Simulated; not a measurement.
# Dielectric response of Li2S (111) films, part 3 of 5

Aim: the electronic and static ε of antifluorite Li2S (111) from films of several thicknesses in a field.

Plane-wave DFT, PBE, built-in PAW (the session's first sound run).

So far. Step 8 (Response with the atoms relaxed, 6 atoms, units 2): The induced dipole is that of a conductor 6.77 Å thick. Step 9 (Relaxing the slab, 9 atoms, units 3): The gap is 3.62 eV, with the valence edge 4.73 eV and the conduction edge 1.11 eV under the upper vacuum level.

**10. Atoms held, 9 atoms, units 3, field 0.05 V/Å**

Contents of input.yaml:

```yaml
crystal:
  lattice:
    - [4.0446507879, -2.9e-09, 0.0]
    - [-2.0223253915, 3.5027703332, 0.0]
    - [0.0, 0.0, 26.2561088494]
  atoms:
    - { symbol: Li, position: [0.6666666667, 0.3333333333, 0.3495708141] }
    - { symbol: S, position: [0.3333333333, 0.6666666667, 0.3737460924] }
    - { symbol: Li, position: [0.0, 0.0, 0.4065668663] }
    - { symbol: Li, position: [0.3333333333, 0.6666666667, 0.4683288826] }
    - { symbol: S, position: [0.0, 0.0, 0.4999999992] }
    - { symbol: Li, position: [0.6666666667, 0.3333333333, 0.5316711177] }
    - { symbol: Li, position: [0.0, 0.0, 0.5934331347] }
    - { symbol: S, position: [0.6666666667, 0.3333333333, 0.6262539067] }
    - { symbol: Li, position: [0.3333333333, 0.6666666667, 0.6504291863] }
kpoints:
  mp_grid: { grid: [6, 6, 1] }
hamiltonian:
  xc: pbe
scf:
  occupations: { method: fixed }
  convergence: { dr2_threshold: 1.0e-10 }
efield:
  axis: 3
  dipole_correction: true
  ramp_position: 0.97
  ramp_width: 0.06
  amplitude: 0.05
output:
  write_potential: true
  write_density: true
  volumetric_format: npy
```

Run with:

```bash
$ dft run input.yaml --threads 4 --pin off --max-ram 6144MiB --backend cpu --events-out ev --progress --plain --runs-dir out
```

Numbers of over 12 decimals in the logs are rounded to 6 here.

What it wrote:

```text
[...]
Crystal: 9 atoms, lattice volume = 371.983 Å³
Basis set: ecut = 420 eV, 7299 PW (Γ)
Bands: 27, of which v1, the nominal top of the filled ones, is band 18 counted from 1 (17 counted from 0)
Symmetry: 6 space group operations
k-points: 7 of 36 (time reversal used)
[...]
k-point 0: bands = [... 14 lower, -2.2831, -2.2831, -2.1001, -2.1001, 1.4679, 1.7687, 2.5423, 2.9669, ... 5 higher]
  k-point 1: bands = [... 14 lower, -2.6958, -2.5010, -2.3883, -2.2483, 1.8239, 2.0616, 2.9194, 3.2201, ... 5 higher]
  k-point 2: bands = [... 14 lower, -2.9251, -2.8736, -2.5438, -2.4702, 2.1480, 2.5820, 2.9254, 3.3541, ... 5 higher]
  k-point 6: bands = [... 14 lower, -3.5502, -3.1309, -2.7964, -2.7220, 3.0028, 3.0681, 3.8961, 4.4601, ... 5 higher]
[key lines of the parts left out:]
SCF converged after 12 iterations
Free energy (F): -3945.929312 eV
Fermi energy:    -2.100126 eV
Dipole field:    D = 0.015126 V/Å  (p = 0.031095 e·Å, saw-weighted, corrected)
```

Wall time 2.5 s (4 threads of Arm Neoverse V2, shared host); peak memory 0.55 GiB.

The dipole is 0.0311 e·Å, and the gap on the mesh 3.568 eV.

**11. Atoms held, 9 atoms, units 3, field -0.05 V/Å**

Edit input.yaml of step 10 so:

```diff
@@ -27,3 +27,3 @@
   ramp_width: 0.06
-  amplitude: 0.05
+  amplitude: -0.05
 output:
```

What it wrote:

```text
[...]
Crystal: 9 atoms, lattice volume = 371.983 Å³
Basis set: ecut = 420 eV, 7299 PW (Γ)
Bands: 27, of which v1, the nominal top of the filled ones, is band 18 counted from 1 (17 counted from 0)
Symmetry: 6 space group operations
k-points: 7 of 36 (time reversal used)
[...]
k-point 0: bands = [... 14 lower, -2.2831, -2.2831, -2.1001, -2.1001, 1.4679, 1.7687, 2.5423, 2.9669, ... 5 higher]
  k-point 1: bands = [... 14 lower, -2.6958, -2.5010, -2.3883, -2.2483, 1.8239, 2.0616, 2.9194, 3.2201, ... 5 higher]
  k-point 2: bands = [... 14 lower, -2.9251, -2.8736, -2.5438, -2.4702, 2.1480, 2.5820, 2.9254, 3.3541, ... 5 higher]
  k-point 6: bands = [... 14 lower, -3.5502, -3.1309, -2.7964, -2.7220, 3.0028, 3.0681, 3.8961, 4.4601, ... 5 higher]
[key lines of the parts left out:]
SCF converged after 12 iterations
Free energy (F): -3945.929312 eV
Fermi energy:    -2.100126 eV
Dipole field:    D = -0.015126 V/Å  (p = -0.031095 e·Å, saw-weighted, corrected)
```

The job ended after 2.5 s (4 threads; peak memory 0.55 GiB; 9 s of CPU time).

The dipole is -0.0311 e·Å, and the gap on the mesh 3.568 eV.

**12. Response with the atoms held, 9 atoms, units 3**

This step: plane-wave DFT, PBE, built-in PAW; response to a field along the normal, atoms held.

Local field over the applied field, running mean. From the potentials at -0.05 and 0.05 V/Å; running mean over 3.302 Å, taken twice. Table of local field over applied field by z:

```
z (Å)  local field over applied field
    5                           0.985
    6                           0.930
    7                           0.799
    8                           0.602
    9                           0.408
   10                           0.286
   11                           0.245
   12                           0.248
   13                           0.250
   14                           0.249
   15                           0.244
   16                           0.268
   17                           0.368
   18                           0.548
   19                           0.753
   20                           0.905
   21                           0.977
   22                           0.996
```

The induced dipole is that of a conductor 7.94 Å thick.

**13. Field on, atoms free, 9 atoms, units 3, field 0.05 V/Å**

This step: plane-wave DFT, PBE, built-in PAW.

The same pair of relaxations in the field for this thickness.

Edit input.yaml of step 11 so:

```diff
@@ -27,3 +27,6 @@
   ramp_width: 0.06
-  amplitude: -0.05
+  amplitude: 0.05
+relax:
+  f_tol: 0.0006
+  max_steps: 70
 output:
```

What it wrote:

```text
[...]
Crystal: 9 atoms, lattice volume = 371.983 Å³
Basis set: ecut = 420 eV, 7299 PW (Γ), exchange–correlation on 60×60×360 points (8 copies of the dense FFT grid, shifted against one another)
Bands: 27, of which v1, the nominal top of the filled ones, is band 18 counted from 1 (17 counted from 0)
Symmetry: 6 space group operations
k-points: 7 of 36 (time reversal used)
[...]
- { symbol: S, position: [0.333333, 0.666667, 0.373614] }
    - { symbol: Li, position: [0, 0, 0.406576] }
    - { symbol: Li, position: [0.333333, 0.666667, 0.468341] }
    - { symbol: S, position: [0, 0, 0.499892] }
    - { symbol: Li, position: [0.666667, 0.333333, 0.531688] }
    - { symbol: Li, position: [0, 0, 0.593455] }
    - { symbol: S, position: [0.666667, 0.333333, 0.626141] }
    - { symbol: Li, position: [0.333333, 0.666667, 0.650586] }
[key lines of the parts left out:]
SCF converged after 5 iterations
Free energy (F): -3945.929446 eV
Fermi energy:    -2.103470 eV
Dipole field:    D = 0.018355 V/Å  (p = 0.037733 e·Å, saw-weighted, corrected)
```

It took 4.5 s on 4 threads; peak memory 0.57 GiB; 17 s of CPU time.

Hardly anything moved in the relaxation; the energy changed by under 0.2 meV an atom.

The relaxation took 3 steps and lowered the energy by 1.7e-4 eV; the largest force on the free atoms ends at 1.9e-4 eV/Å.

The dipole is 0.0377 e·Å, and the gap on the mesh 3.595 eV.

**14. Relaxing in the field, 9 atoms, units 3, field -0.05 V/Å**

The opposite sign, again from the field-free geometry; the difference of the two cancels what relaxes without a field.

Edit input.yaml of step 13 so:

```diff
@@ -27,3 +27,3 @@
   ramp_width: 0.06
-  amplitude: 0.05
+  amplitude: -0.05
 relax:
```

What it wrote:

```text
[...]
Crystal: 9 atoms, lattice volume = 371.983 Å³
Basis set: ecut = 420 eV, 7299 PW (Γ), exchange–correlation on 60×60×360 points (8 copies of the dense FFT grid, shifted against one another)
Bands: 27, of which v1, the nominal top of the filled ones, is band 18 counted from 1 (17 counted from 0)
Symmetry: 6 space group operations
k-points: 7 of 36 (time reversal used)
[...]
- { symbol: S, position: [0.333333, 0.666667, 0.373859] }
    - { symbol: Li, position: [0, 0, 0.406545] }
    - { symbol: Li, position: [0.333333, 0.666667, 0.468312] }
    - { symbol: S, position: [0, 0, 0.500108] }
    - { symbol: Li, position: [0.666667, 0.333333, 0.531659] }
    - { symbol: Li, position: [0, 0, 0.593424] }
    - { symbol: S, position: [0.666667, 0.333333, 0.626386] }
    - { symbol: Li, position: [0.333333, 0.666667, 0.650293] }
[key lines of the parts left out:]
SCF converged after 5 iterations
Free energy (F): -3945.929446 eV
Fermi energy:    -2.103470 eV
Dipole field:    D = -0.018355 V/Å  (p = -0.037733 e·Å, saw-weighted, corrected)
```

Wall time 4.5 s (4 threads); peak memory 0.57 GiB; 17 s of CPU time.

Hardly anything moved in the relaxation; the energy changed by under 0.2 meV an atom.

The relaxation took 3 steps and lowered the energy by 1.7e-4 eV; the largest force on the free atoms ends at 1.9e-4 eV/Å.

The dipole is -0.0377 e·Å, and the gap on the mesh 3.595 eV.

**15. Response with the atoms relaxed, 9 atoms, units 3**

This step: plane-wave DFT, PBE, built-in PAW; response to a field along the normal, atoms relaxed.

Local field over the applied field, running mean. From the potentials at -0.05 and 0.05 V/Å; running mean over 3.302 Å, taken twice. Local field over applied field against z:

```
z (Å)  local field over applied field
  4.5                           0.995
  5.0                           0.986
  5.5                           0.967
  6.0                           0.902
  6.5                           0.801
  7.0                           0.708
  7.5                           0.611
  8.0                           0.482
  8.5                           0.347
  9.0                           0.227
  9.5                           0.185
 10.0                           0.166
 10.5                           0.124
 11.0                           0.108
 11.5                           0.118
 12.0                           0.136
 12.5                           0.150
 13.0                           0.142
 13.5                           0.147
 14.0                           0.147
 14.5                           0.126
 15.0                           0.111
 15.5                           0.110
 16.0                           0.146
 16.5                           0.177
 17.0                           0.197
 17.5                           0.279
 18.0                           0.413
 18.5                           0.547
 19.0                           0.663
 19.5                           0.751
 20.0                           0.850
 20.5                           0.942
 21.0                           0.979
 21.5                           0.991
 22.0                           0.997
```

The induced dipole is that of a conductor 9.64 Å thick.

**16. Relaxation, 15 atoms, units 5**

This step: plane-wave DFT, PBE, built-in PAW.

System of this step: Li2S (111), 5 units. The cell holds 15 atoms: 10 Li and 5 S. Cell: a = 4.045 Å, b = 4.045 Å, c = 32.861 Å, α = 90.0°, β = 90.0°, γ = 120.0°. It derives from Li2S (antifluorite Li2S). Vacuum lies along c.

The next thickness, treated alike, so that differences show the interior and the faces cancel.

Contents of input.yaml:

```yaml
crystal:
  lattice:
    - [4.04465079, 0.0, 0.0]
    - [-2.02232539, 3.50277033, 0.0]
    - [0.0, 0.0, 32.8609959289]
  atoms:
    - { symbol: Li, position: [0.66666667, 0.33333333, 0.2738809262] }
    - { symbol: S, position: [0.33333333, 0.66666667, 0.2990052677] }
    - { symbol: Li, position: [0.0, 0.0, 0.3241296092] }
    - { symbol: Li, position: [0.33333333, 0.66666667, 0.3743782923] }
    - { symbol: S, position: [0.0, 0.0, 0.3995026339] }
    - { symbol: Li, position: [0.66666667, 0.33333333, 0.4246269754] }
    - { symbol: Li, position: [0.0, 0.0, 0.4748756585] }
    - { symbol: S, position: [0.66666667, 0.33333333, 0.5] }
    - { symbol: Li, position: [0.33333333, 0.66666667, 0.5251243415] }
    - { symbol: Li, position: [0.66666667, 0.33333333, 0.5753730246] }
    - { symbol: S, position: [0.33333333, 0.66666667, 0.6004973661] }
    - { symbol: Li, position: [0.0, 0.0, 0.6256217077] }
    - { symbol: Li, position: [0.33333333, 0.66666667, 0.6758703908] }
    - { symbol: S, position: [0.0, 0.0, 0.7009947323] }
    - { symbol: Li, position: [0.66666667, 0.33333333, 0.7261190738] }
kpoints:
  mp_grid: { grid: [6, 6, 1] }
hamiltonian:
  xc: pbe
scf:
  occupations: { method: fixed }
  convergence: { dr2_threshold: 1.0e-09 }
efield:
  axis: 3
  dipole_correction: true
  ramp_position: 0.97
  ramp_width: 0.06
relax:
  f_tol: 0.003
  max_steps: 100
output:
  eigenvalues: true
  dos: { projected: true, e_range: [-7, 7] }
  write_potential: true
  write_density: true
  volumetric_format: npy
checkpoint:
  write: rel5.run
  compress: false
  write_wavefunctions: false
```

What it wrote:

```text
[...]
Crystal: 15 atoms, lattice volume = 465.558 Å³
Basis set: ecut = 420 eV, 9121 PW (Γ), exchange–correlation on 60×60×450 points (8 copies of the dense FFT grid, shifted against one another)
Bands: 45, of which v1, the nominal top of the filled ones, is band 30 counted from 1 (29 counted from 0)
Symmetry: 6 space group operations
[...]
- { symbol: Li, position: [0.333333, 0.666667, 0.524976] }
    - { symbol: Li, position: [0.666667, 0.333333, 0.575156] }
    - { symbol: S, position: [0.333333, 0.666667, 0.600092] }
    - { symbol: Li, position: [0, 0, 0.625451] }
    - { symbol: Li, position: [0.333333, 0.666667, 0.674763] }
    - { symbol: S, position: [0, 0, 0.701003] }
    - { symbol: Li, position: [0.666667, 0.333333, 0.720317] }
[key lines of the parts left out:]
SCF converged after 6 iterations
Free energy (F): -6576.940581 eV
Fermi energy:    -1.201176 eV
Dipole field:    D = -0.000000 V/Å  (p = -0.000001 e·Å, saw-weighted, corrected)
Work function:   Φ+ = 4.6815 eV   Φ− = 4.6815 eV
```

The job ended after 23 s (4 threads; peak memory 0.81 GiB; 90 s of CPU time).

The steps of the relaxation:

| step | energy less that of the first step (eV) | largest force component (eV/Å) |
| --- | --- | --- |
| 1 | 0.0000 | 0.3910 |
| 2 | -0.0692 | 0.0535 |
| 3 | -0.0718 | 0.0178 |
| 4 | -0.0720 | 0.0118 |
| 5 | -0.0720 | 0.0005 |

The run keeps the 6 symmetry operations that it works with, so distortions that break them were not tested.

The atoms that moved most (Å):

```
atom     dx     dy      dz  length
Li15  0.000  0.000  -0.191   0.191
 Li1  0.000  0.000   0.191   0.191
Li13  0.000  0.000  -0.036   0.036
 Li3  0.000  0.000   0.036   0.036
 S11  0.000  0.000  -0.013   0.013
  S5  0.000  0.000   0.013   0.013
 Li6  0.000  0.000   0.007   0.007
Li10  0.000  0.000  -0.007   0.007
```

Running mean over 3.302 Å of the planar mean; the ramp of the sawtooth is left out. The electron's electrostatic potential energy less the highest filled level by z:

| z (Å) | electron's electrostatic potential energy less the highest filled level (eV) |
| --- | --- |
| 3.5 | 4.68 |
| 4.0 | 4.68 |
| 4.5 | 4.68 |
| 5.0 | 4.68 |
| 5.5 | 4.68 |
| 6.0 | 4.66 |
| 6.5 | 4.62 |
| 7.0 | 4.45 |
| 7.5 | 3.81 |
| 8.0 | 2.54 |
| 8.5 | 1.24 |
| 9.0 | 0.178 |
| 9.5 | -0.410 |
| 10.0 | -0.632 |
| 10.5 | -0.790 |
| 11.0 | -0.773 |
| 11.5 | -0.641 |
| 12.0 | -0.613 |
| 12.5 | -0.613 |
| 13.0 | -0.590 |
| 13.5 | -0.582 |
| 14.0 | -0.586 |
| 14.5 | -0.603 |
| 15.0 | -0.609 |
| 15.5 | -0.601 |
| 16.0 | -0.590 |
| 16.5 | -0.585 |
| 17.0 | -0.593 |
| 17.5 | -0.605 |
| 18.0 | -0.608 |
| 18.5 | -0.600 |
| 19.0 | -0.583 |
| 19.5 | -0.583 |
| 20.0 | -0.596 |
| 20.5 | -0.616 |
| 21.0 | -0.613 |
| 21.5 | -0.669 |
| 22.0 | -0.802 |
| 22.5 | -0.753 |
| 23.0 | -0.586 |
| 23.5 | -0.291 |
| 24.0 | 0.423 |
| 24.5 | 1.59 |
| 25.0 | 2.93 |
| 25.5 | 4.06 |
| 26.0 | 4.52 |
| 26.5 | 4.64 |
| 27.0 | 4.67 |
| 27.5 | 4.68 |
| 28.0 | 4.68 |
| 28.5 | 4.68 |
| 29.0 | 4.68 |
| 29.5 | 4.68 |

The relaxation took 5 steps and lowered the energy by 0.072 eV; the largest force on the free atoms ends at 5.3e-4 eV/Å.

The gap is 3.59 eV, with the valence edge 4.68 eV and the conduction edge 1.09 eV under the upper vacuum level.

**17. Single point, 15 atoms, units 5, field 0.05 V/Å**

Contents of input.yaml:

```yaml
crystal:
  lattice:
    - [4.0446507879, -2.9e-09, 0.0]
    - [-2.0223253915, 3.5027703332, 0.0]
    - [0.0, 0.0, 32.8609959289]
  atoms:
    - { symbol: Li, position: [0.6666666667, 0.3333333333, 0.2796834662] }
    - { symbol: S, position: [0.3333333333, 0.6666666667, 0.298996705] }
    - { symbol: Li, position: [0.0, 0.0, 0.3252369492] }
    - { symbol: Li, position: [0.3333333333, 0.6666666667, 0.3745491944] }
    - { symbol: S, position: [0.0, 0.0, 0.399908212] }
    - { symbol: Li, position: [0.6666666667, 0.3333333333, 0.4248438328] }
    - { symbol: Li, position: [0.0, 0.0, 0.4750243992] }
    - { symbol: S, position: [0.6666666667, 0.3333333333, 0.5000000006] }
    - { symbol: Li, position: [0.3333333333, 0.6666666667, 0.5249756039] }
    - { symbol: Li, position: [0.6666666667, 0.3333333333, 0.57515617] }
    - { symbol: S, position: [0.3333333333, 0.6666666667, 0.6000917876] }
    - { symbol: Li, position: [0.0, 0.0, 0.6254508071] }
    - { symbol: Li, position: [0.3333333333, 0.6666666667, 0.6747630503] }
    - { symbol: S, position: [0.0, 0.0, 0.7010032903] }
    - { symbol: Li, position: [0.6666666667, 0.3333333333, 0.7203165314] }
kpoints:
  mp_grid: { grid: [6, 6, 1] }
hamiltonian:
  xc: pbe
scf:
  occupations: { method: fixed }
  convergence: { dr2_threshold: 1.0e-10 }
efield:
  axis: 3
  dipole_correction: true
  ramp_position: 0.97
  ramp_width: 0.06
  amplitude: 0.05
output:
  write_potential: true
  write_density: true
  volumetric_format: npy
```

What it wrote:

```text
[...]
Crystal: 15 atoms, lattice volume = 465.558 Å³
Basis set: ecut = 420 eV, 9121 PW (Γ)
Bands: 45, of which v1, the nominal top of the filled ones, is band 30 counted from 1 (29 counted from 0)
Symmetry: 6 space group operations
k-points: 7 of 36 (time reversal used)
[...]
k-point 0: bands = [... 26 lower, -1.3033, -1.3033, -1.1822, -1.1822, 2.3163, 2.6130, 3.2918, 3.5493, ... 11 higher]
  k-point 1: bands = [... 26 lower, -1.6424, -1.4707, -1.3945, -1.3168, 2.6460, 2.9527, 3.7195, 3.8780, ... 11 higher]
  k-point 2: bands = [... 26 lower, -1.7958, -1.7883, -1.5935, -1.5558, 2.9209, 3.2181, 3.5409, 3.8326, ... 11 higher]
  k-point 6: bands = [... 26 lower, -2.2041, -2.1816, -1.9736, -1.8185, 3.7756, 3.9905, 4.1725, 4.2034, ... 11 higher]
[key lines of the parts left out:]
SCF converged after 12 iterations
Free energy (F): -6576.941981 eV
Fermi energy:    -1.182206 eV
Dipole field:    D = 0.019510 V/Å  (p = 0.050196 e·Å, saw-weighted, corrected)
```

Wall time 5.5 s (4 threads); peak memory 0.74 GiB.

The dipole is 0.0502 e·Å, and the gap on the mesh 3.499 eV.

**18. Single point, 15 atoms, units 5, field -0.05 V/Å**

Edit input.yaml of step 17 so:

```diff
@@ -33,3 +33,3 @@
   ramp_width: 0.06
-  amplitude: 0.05
+  amplitude: -0.05
 output:
```

What it wrote:

```text
[...]
Crystal: 15 atoms, lattice volume = 465.558 Å³
Basis set: ecut = 420 eV, 9121 PW (Γ)
Bands: 45, of which v1, the nominal top of the filled ones, is band 30 counted from 1 (29 counted from 0)
Symmetry: 6 space group operations
k-points: 7 of 36 (time reversal used)
[...]
k-point 0: bands = [... 26 lower, -1.3033, -1.3033, -1.1822, -1.1822, 2.3163, 2.6130, 3.2918, 3.5493, ... 11 higher]
  k-point 1: bands = [... 26 lower, -1.6424, -1.4707, -1.3945, -1.3168, 2.6460, 2.9527, 3.7195, 3.8780, ... 11 higher]
  k-point 2: bands = [... 26 lower, -1.7958, -1.7883, -1.5935, -1.5558, 2.9209, 3.2181, 3.5409, 3.8326, ... 11 higher]
  k-point 6: bands = [... 26 lower, -2.2041, -2.1816, -1.9736, -1.8185, 3.7756, 3.9905, 4.1725, 4.2034, ... 11 higher]
[key lines of the parts left out:]
SCF converged after 12 iterations
Free energy (F): -6576.941981 eV
Fermi energy:    -1.182207 eV
Dipole field:    D = -0.019510 V/Å  (p = -0.050195 e·Å, saw-weighted, corrected)
```

Run time: 5.4 s. Hardware: 4 threads; peak memory 0.75 GiB; 21 s of CPU time.

The dipole is -0.0502 e·Å, and the gap on the mesh 3.499 eV.

**19. Response with the atoms held, 15 atoms, units 5**

This step: plane-wave DFT, PBE, built-in PAW; response to a field along the normal, atoms held.

Local field over the applied field, running mean. From the potentials at -0.05 and 0.05 V/Å; running mean over 3.302 Å, taken twice. Local field over applied field against z:

| z (Å) | local field over applied field |
| --- | --- |
| 5 | 0.985 |
| 6 | 0.931 |
| 7 | 0.801 |
| 8 | 0.604 |
| 9 | 0.410 |
| 10 | 0.287 |
| 11 | 0.245 |
| 12 | 0.248 |
| 13 | 0.254 |
| 14 | 0.257 |
| 15 | 0.258 |
| 16 | 0.259 |
| 17 | 0.259 |
| 18 | 0.258 |
| 19 | 0.257 |
| 20 | 0.253 |
| 21 | 0.247 |
| 22 | 0.247 |
| 23 | 0.299 |
| 24 | 0.434 |
| 25 | 0.634 |
| 26 | 0.824 |
| 27 | 0.943 |
| 28 | 0.988 |

The induced dipole is that of a conductor 12.82 Å thick.

(Continued in part 4 of 5.)

[Logs are printed without paths, hosts, clocks, repeated set-up lines and the standing remarks that a program may print on its own settings, such as how far it seeks lower states.]

[Hosts, paths, dates, database ids (printed as entryN), source tags and the programs' standing remarks are cut or masked in the printed files.]

[Maps of the electrostatic potential energy from the program leave out the sawtooth potential of an applied field or a dipole correction, so their vacuum need not be flat; planar profiles and work functions include it.]
